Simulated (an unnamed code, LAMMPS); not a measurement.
# Water on AlN(10-10) at 360 K (216 atoms): cost and accuracy of settings, part 2 of 3

One fixed geometry of water on AlN(10-10) at 360 K (216 atoms) is solved on a ladder of settings. A setting counts as converged where the r.m.s. difference of forces stays under 1 % of the r.m.s. force.

unnamed code; Kohn-Sham DFT, PBE+D4, PAW (set soft_2), plane waves.

The cell: 48 N, 48 Al, 40 O and 80 H. The network of contacts between molecules at the start is that of the classical potential that made the cell. Sampling is at Γ alone, for a cell whose shortest periodic width is 9 Å.

So far. Step 7 (Functional LDA (no dispersion)): Forces differ from the reference by 149 meV/Å r.m.s., 24 % of their size; the pressure by -2.4 GPa and the gap by -0.033 eV. Step 8 (Cutoff 500 eV): Forces differ from the reference by 4.3 meV/Å r.m.s., 0.69 % of their size, within a tolerance of 1 %; the energy by -3.2 meV/atom and the pressure by -0.023 GPa.

**9. Charge +1 (spin polarised)**

One electron is taken out with the atoms held, which probes the frontier levels; spin is allowed.

The input, input.yaml:

```yaml
crystal:
  lattice:
    - [9.336, 0.0, 0.0]
    - [0.0, 9.964, 0.0]
    - [0.0, 0.0, 24.48547]
  atoms:
    [... the 216 atom lines of step 3 ...]
total_charge: 1
kpoints:
  mp_grid: { grid: [1, 1, 1] }
hamiltonian:
  xc: pbe
  dispersion: d4
scf:
  occupations: { method: fermi_dirac, width: 0.025 }
  lower_state_search: "off"
output:
  forces: true
  stress: true
  populations: true
  dos:
    method: { smearing: { sigma: 0.1 } }
    de: 0.1
    projected: { site_lists: { Al: [Al], H: [H], "N": ["N"], O: [O] } }
  eigenvalues: true
  write_density: true
  write_potential: true
  volumetric_format: npy
magnetization:
  spin_polarized: true
```

Run with:

```sh
$ dft run input.yaml --threads 8 --pin off --max-ram 15872MiB --backend cpu --events-out ev --progress --plain --runs-dir out
```

It took 36 s on 8 threads of AMD EPYC 9R45, shared host; peak memory 6.2 GiB.

The program notes that spin was on with no starting moments.

Keys that differ from the reference: magnetization.spin_polarized = true, scf.lower_state_search = "off" and total_charge = 1.

Forces differ from the reference by 79 meV/Å r.m.s., 13 % of their size. It took 2.8 times the reference's time (shared host, so rough). The charged cell sits on a uniform background, and 4 levels, counted over both spins, are partly filled, with a moment of 0.97 μB; smearing, self-interaction or a start without moments can each leave the charge so.

The run gave:

```
free energy                             : -68348.9370 eV
free energy per atom                    : -316.4303 eV/atom
SCF cycles                              : 34
pressure                                : -2.976 GPa
r.m.s. force component                  : 0.603 eV/Å
longest force                           : 2.316 eV/Å
Fermi energy                            : 2.419 eV
levels partly filled by over 2 per cent : 4
total moment                            : 0.9749 μB
absolute moment                         : 1.119 μB
spilling of the projection              : 0.009529
```

Length of the force by element and coordination:

| element | coordination | atoms | mean length of the force (eV/Å) | spread | least | most |
| --- | --- | --- | --- | --- | --- | --- |
| Al | all | 48 | 1.11 | 0.772 | 0.260 | 2.32 |
| Al | 3 | 12 | 2.07 | 0.136 | 1.81 | 2.32 |
| Al | 4 | 36 | 0.792 | 0.616 | 0.260 | 1.84 |
| H | all | 80 | 0.958 | 0.324 | 0.096 | 1.55 |
| N | all | 48 | 0.763 | 0.381 | 0.324 | 1.43 |
| N | 3 | 12 | 0.896 | 0.124 | 0.657 | 1.10 |
| N | 4 | 36 | 0.719 | 0.424 | 0.324 | 1.43 |
| O | all | 40 | 0.811 | 0.346 | 0.183 | 1.59 |

Löwdin charges by element and coordination (they lack the spilled electrons, 0.031 e an atom on average):

| element | coordination | atoms | mean charge (e) | spread | least | most |
| --- | --- | --- | --- | --- | --- | --- |
| Al | all | 48 | 1.11 | 0.0256 | 1.06 | 1.15 |
| Al | 3 | 12 | 1.14 | 0.0085 | 1.13 | 1.15 |
| Al | 4 | 36 | 1.10 | 0.0201 | 1.06 | 1.12 |
| H | all | 80 | 0.388 | 0.0111 | 0.351 | 0.415 |
| N | all | 48 | -1.02 | 0.0268 | -1.04 | -0.934 |
| N | 3 | 12 | -0.981 | 0.0236 | -1.01 | -0.934 |
| N | 4 | 36 | -1.04 | 0.0041 | -1.04 | -1.03 |
| O | all | 40 | -0.684 | 0.0199 | -0.735 | -0.644 |

By region:

```csv
region,atoms,mean length of the force (eV/Å)
solid,96,0.937
liquid,120,0.909
```

Magnetic moments by element and coordination:

```csv
element,coordination,atoms,mean moment (μB),spread,least,most
Al,all,48,1.0e-4,2.0e-4,-6.0e-4,8.0e-4
Al,3,12,-2.0e-4,2.0e-4,-6.0e-4,0
Al,4,36,2.0e-4,2.0e-4,-1.0e-4,8.0e-4
H,all,80,0,0,-1.0e-4,1.0e-4
N,all,48,0.0138,0.0282,2.0e-4,0.121
N,3,12,0.0476,0.0406,0.0034,0.121
N,4,36,0.0025,0.0021,2.0e-4,0.0067
O,all,40,3.0e-4,0.0012,-2.0e-4,0.0071
```

Density of states as counts of states in windows of 1 eV (from the Fermi level), total and the larger projections:

| from (eV) | to (eV) | total up | total down | N p | O p | Al p | H s | Al s |
| --- | --- | --- | --- | --- | --- | --- | --- | --- |
| -14 | -13 | 19.4 | 19.3 | 0.2 | 0.0 | 10.1 | 0.0 | 2.4 |
| -13 | -12 | 13.5 | 13.3 | 0.3 | 0.1 | 6.1 | 0.2 | 1.4 |
| -12 | -11 | 0.0 | 0.3 | 0.0 | 0.0 | 0.1 | 0.0 | 0.0 |
| -11 | -9 | 0.0 | 0.0 | 0.0 | 0.0 | 0.0 | 0.0 | 0.0 |
| -9 | -8 | 8.3 | 8.3 | 0.0 | 11.2 | 0.0 | 4.9 | 0.0 |
| -8 | -7 | 22.9 | 22.9 | 0.3 | 31.4 | 0.1 | 13.2 | 0.0 |
| -7 | -6 | 9.9 | 9.9 | 1.3 | 12.3 | 0.5 | 5.0 | 0.3 |
| -6 | -5 | 25.4 | 25.3 | 28.5 | 4.6 | 7.3 | 0.7 | 7.2 |
| -5 | -4 | 34.4 | 34.3 | 28.5 | 20.8 | 6.4 | 2.5 | 5.5 |
| -4 | -3 | 35.5 | 35.5 | 26.2 | 28.3 | 6.4 | 1.9 | 3.0 |
| -3 | -2 | 41.4 | 41.2 | 36.0 | 35.4 | 7.1 | 0.6 | 1.2 |
| -2 | -1 | 62.3 | 62.4 | 67.9 | 44.6 | 8.5 | 0.2 | 1.5 |
| -1 | 0 | 23.9 | 23.0 | 31.3 | 11.4 | 2.5 | 0.2 | 0.2 |
| 0 | 1 | 0.1 | 1.2 | 1.1 | 0.0 | 0.1 | 0.0 | 0.0 |
| 1 | 2 | 1.0 | 1.0 | 0.3 | 0.1 | 0.5 | 0.1 | 0.7 |
| 2 | 3 | 6.0 | 6.0 | 2.2 | 0.4 | 5.6 | 0.2 | 2.7 |
| 3 | 4 | 6.0 | 6.0 | 1.4 | 0.4 | 5.3 | 1.3 | 2.3 |
| 4 | 5 | 3.8 | 3.7 | 0.6 | 0.2 | 2.6 | 1.2 | 0.6 |

Between -21 and -14 eV lie 110 more states.

The levels nearest the highest filled one (over half full), pooled over k-points and spins:

```
level less the highest filled one (eV)  occupation
                                -0.102       0.989
                               -0.0986       0.987
                               -0.0819       0.975
                               -0.0402       0.879
                               -5.0e-4       0.598
                                     0       0.593
                                  1.90           0
                                  1.90           0
                                  2.13           0
                                  2.14           0
                                  2.55           0
                                  2.55           0
```

Planar average of the electrostatic potential energy along the normal, with the Fermi level as zero, after a running mean with a triangular window 4 Å wide at its base:

```
height (Å)  potential energy (eV)
       0.0                  -3.45
       0.7                  -4.36
       1.4                  -4.09
       2.0                  -3.99
       2.7                  -4.50
       3.5                  -4.51
       4.2                  -4.02
       4.9                  -4.11
       5.6                  -4.56
       6.3                  -4.50
       6.9                  -4.00
       7.6                  -4.08
       8.3                  -4.35
       9.0                  -3.44
       9.8                  -0.64
      10.5                   1.11
      11.2                   1.48
      11.8                   1.16
      12.5                   1.48
      13.2                   2.35
      13.9                   3.21
      14.6                   3.29
      15.4                   2.71
      16.1                   2.51
      16.7                   2.69
      17.4                   2.60
      18.1                   1.93
      18.8                   1.41
      19.5                   1.61
      20.1                   1.99
      20.8                   2.00
      21.6                   1.81
      22.3                   1.91
      23.0                   1.32
      23.7                  -0.60
      24.3                  -3.07
```

Spin density in the cb plane at fractional x = 0.162, with atoms of N and Al and H and O within 0.2 Å of it.

Values in units of 1e-2 e/Å³, 13 rows by 16 columns, each cell a mean:
```
 0.0  0.0  0.0  0.0  0.0  0.0  0.5  0.1  0.0  0.0  0.0  0.0  0.0  0.0  0.0  0.0
 0.0  0.0  0.0  0.0  0.0  0.0  0.0  0.0  0.0  0.0  0.0  0.0  0.0  0.0  0.0  0.0
 0.0  0.0  0.1  0.0  0.0  0.0  0.0  0.0  0.0  0.0  0.0  0.0  0.0  0.0  0.0  0.0
 0.0  0.0  0.0  0.0  0.0  0.0  0.0  0.0  0.0  0.0  0.0  0.0  0.0  0.0  0.0  0.0
 0.0  0.0  0.0  0.0  0.0  0.3  0.1  0.0  0.0  0.0  0.0  0.0  0.0  0.0  0.0  0.0
 0.0  0.0  0.0  0.0  0.1  0.7  1.4  0.1  0.0  0.0  0.0  0.0  0.0  0.0  0.0  0.0
 0.0  0.0  0.0  0.0  0.0  0.0  0.4  0.1  0.0  0.0  0.0  0.0  0.0  0.0  0.0  0.0
 0.0  0.0  0.0  0.0  0.0  0.0  0.0  0.0  0.0  0.0  0.0  0.0  0.0  0.0  0.0  0.0
 0.0  0.0  0.0  0.0  0.0  0.0  0.0  0.0  0.0  0.0  0.0  0.0  0.0  0.0  0.0  0.0
 0.0  0.0  0.0  0.0  0.0  0.0  0.0 -0.1  0.0  0.0  0.0  0.0  0.0  0.0  0.0  0.0
 0.0  0.0  0.0  0.0  0.1  0.7  0.0  0.0  0.0  0.0  0.0  0.0  0.0  0.0  0.0  0.0
 0.0  0.0  0.0  0.0  0.3  4.3  2.8  0.4  0.0  0.0  0.0  0.0  0.0  0.0  0.0  0.0
 0.0  0.0  0.0  0.0  0.2  1.4  6.1  0.7  0.0  0.0  0.0  0.0  0.0  0.0  0.0  0.0
```
Columns run along c (16.0 Å, from fractional 0.13 to 0.78 of the cell), rows up along b (10.0 Å). Atoms in or near the plane, at fractional coordinates: N at (0.15, 0.06), Al at (0.15, 0.25), N at (0.37, 0.06), Al at (0.37, 0.25), Al at (0.22, 0.00), N at (0.22, 0.31), N at (0.15, 0.56), Al at (0.15, 0.75), N at (0.37, 0.56), Al at (0.37, 0.75), Al at (0.22, 0.50), N at (0.22, 0.81), H at (0.54, 0.80), O at (0.56, 0.28) and more.

Electrostatic potential energy in the cb plane at fractional x = 0.162, with atoms of N and Al and H and O within 0.2 Å of it. With pseudopotentials it is smooth inside the atoms' cores, unlike the true potential.

Values in eV, 13 rows by 16 columns, each cell a mean:
```
  5   8   8   6  -5   1   8   8   8   9   7   5   8   8   6  -6
  0   2   6   4 -21   2   9   9   9   8   6   8   9   8   7   0
-11  -9   5   7  -6  -2   9   9   9   6   3   7   8   6  -3  -6
-11  -8   5   7   5   3   8   9   8   7   5   6   3 -20 -17   5
 -5   2   7   6  -2 -25   2   8   4  -6 -21   2   5  -9   1   4
-23  -4   8   7   4  -6   6   8   6  -6 -15   5   7   8   6  -7
 -2   6   8   7   8   9   9   8   7  -1  -2   7   8   8   5 -10
  5   6   7   7   8   8   6   7   6  -1   1   8   8   8   7   0
 -8  -4   6   8   4 -16  -8   7   7  -3 -11   7   8   8   7  -6
-10 -10   5   7   1 -22   3   7   8   7   5   7   8   3 -10   0
 -7  -2   7   8   8   7   8   4   8   8   8   8   7 -12 -10   5
-16  -1   8   8   8   9   5   1   8   8   8   7   4   4   5  -1
-15   0   8   8   6   6  -2  -1   8   9   7   5   4   7   5 -11
```
Columns run along c (16.0 Å, from fractional 0.35 to 1.00 of the cell; values clipped at the 3rd and 97th percentile), rows up along b (10.0 Å). Atoms in or near the plane, at fractional coordinates: N at (0.37, 0.06), Al at (0.37, 0.25), N at (0.37, 0.56), Al at (0.37, 0.75), H at (0.54, 0.80), H at (0.94, 0.23), O at (0.56, 0.28), O at (0.76, 0.61), H at (0.75, 0.51), H at (0.93, 0.74), O at (0.56, 0.62).

**10. Functional BLYP+D4**

BLYP pairs Becke exchange with LYP correlation, a common choice for molecules and liquids; it tends to underbind solids. Besides, the parameters of the dispersion term change with the functional.

This step: Kohn-Sham DFT, BLYP+D4, PAW (set soft_2), plane waves (unnamed code).

input.yaml, the sections that differ from step 9:

```yaml
hamiltonian:
  xc: blyp
  dispersion: d4
scf:
  occupations: { method: fermi_dirac, width: 0.025 }
output:
  forces: true
  stress: true
  populations: true
  dos:
    method: { smearing: { sigma: 0.08 } }
    de: 0.1
    projected: { site_lists: { Al: [Al], H: [H], "N": ["N"], O: [O] } }
  eigenvalues: true
# crystal, kpoints: as in step 9
# total_charge: removed
# magnetization: removed
```

Elapsed: 49 s, on 8 threads; peak memory 3.7 GiB.

Forces differ from the reference by 48 meV/Å r.m.s., 7.7 % of their size; the pressure by -0.54 GPa and the gap by +0.0098 eV. It took 49 s and 32 cycles; the reference's time can't be set against it, since the two runs asked for unlike analyses.

**11. Support functions high**

With localised support functions most steps grow linearly with size, though the diagonalisation grows faster unless the density matrix is cut; this run measures error and cost at this size.

This step: Kohn-Sham DFT, PBE+D4, PAW (set soft_2), localised support functions (high) (unnamed code).

Edit input.yaml of step 10 so:

```diff
@@ -10,3 +10,3 @@
 hamiltonian:
-  xc: blyp
+  xc: pbe
   dispersion: d4
@@ -14,2 +14,5 @@
   occupations: { method: fermi_dirac, width: 0.025 }
+  eigensolver: { kind: { support_functions: { accuracy: high } } }
+  mixing: { beta: 0.2 }
+  max_iter: 150
 output:
```

Run time: 3.2 s. Hardware: 8 threads; peak memory 1.1 GiB.

The run ended with an error.

The program's message: “Error: memory limit exceeded: the `scf loop` phase needs 21.00 GiB against the run's memory maximum of 15.50 GiB; largest carriers: support functions 14.60 GiB, kept support functions 2.67 GiB, densit …”

The refusal is over memory: the job needs 21.00 GiB where 15.50 GiB were allowed.

**12. Support functions high**

After the refusal for memory the run is tried again with basis.xc_grid typed, in the hope of saving memory. Against the reference, the basis becomes support functions and the exchange-correlation grid changes.

Edit input.yaml of step 11 so:

```diff
@@ -26 +26,3 @@
   eigenvalues: true
+basis:
+  xc_grid: 1
```

The job ended after 3.3 s (8 threads; peak memory 1.1 GiB).

The run ended with an error.

The program's message: “Error: memory limit exceeded: the `scf loop` phase needs 20.90 GiB against the run's memory maximum of 15.50 GiB; largest carriers: support functions 14.60 GiB, kept support functions 2.67 GiB, densit …”

The refusal is over memory: the job needs 20.90 GiB where 15.50 GiB were allowed.

**13. A run with a doubtful setting**

The input is spoilt on purpose; the run shows how that looks.

This step: Kohn-Sham DFT, PBE+D4, PAW (set soft_2), plane waves (unnamed code).

input.yaml, the sections that differ from step 12:

```yaml
scf:
  occupations: { method: fermi_dirac, width: 0.025 }
  max_iter: 50
output:
  forces: true
basis:
  ENCUT: 400
# crystal, kpoints, hamiltonian: as in step 12
```

Wall time 0.02 s (8 threads); peak memory 0.03 GiB.

The run ended with an error.

The program's message: “Error: YAML parse error: error: line 234 column 3: unknown field `ENCUT`, expected one of ecutwfc, ecutrho_ratio, smooth_cutoff_half_width, xc_grid, low_memory, fft_grid_basis, precision, gaussian, sp …”

The fault in the input: a keyword of another program (basis.ENCUT = 400). The fix is to take the foreign keyword out.

Runs without a result: support functions high (refused); support functions high (refused).

**14. Cost against change**

Each row is set against the plane-wave reference (Kohn-Sham DFT, PBE+D4, PAW (set soft_2), plane waves; r.m.s. force component 0.623 eV/Å). Energies are set beside the reference only for runs with its functional, potentials and electron count. The program adds a Pulay correction for the finite basis to its stress, so pressure follows the cutoff otherwise than in a code without one. Times are for 8 threads of AMD EPYC 9R45, shared host. The reference's time includes grids, which some other runs skip.

```
                           run  Δ force, r.m.s. (meV/Å)  share of r.m.s. force (%)  Δ energy (meV/atom)  Δ pressure (GPa)  Δ gap (eV)  cycles   time  host memory (GiB)
                     reference                        -                          -                    -                 -           -      10   13 s                3.6
                 cutoff 250 eV                      117                       18.8                  623              1.25     -0.0748      11  7.6 s                1.9
      support functions medium                     9.26                       1.49                -4.50            -0.055      4.0e-4      23   83 s                5.1
                dispersion off                     19.9                       3.20                    -              2.10           0      10   11 s                3.6
functional LDA (no dispersion)                      149                       23.9                    -             -2.37     -0.0331      11   11 s                3.4
                 cutoff 500 eV                     4.32                      0.693                -3.15            -0.023      5.0e-4      10   15 s                4.4
    charge +1 (spin polarised)                     79.5                       12.8                    -                 -           -      34   36 s                6.2
            functional BLYP+D4                     47.9                       7.70                    -            -0.542      0.0098      32   49 s                3.7
```

(Part 2 of 3 ends here.)

[Logs are printed without paths, hosts, clocks, repeated set-up lines and the standing remarks that a program may print on its own settings, such as how far it seeks lower states.]

[Hosts, paths, dates, database ids (printed as entryN), source tags and the programs' standing remarks are cut or masked in the printed files.]
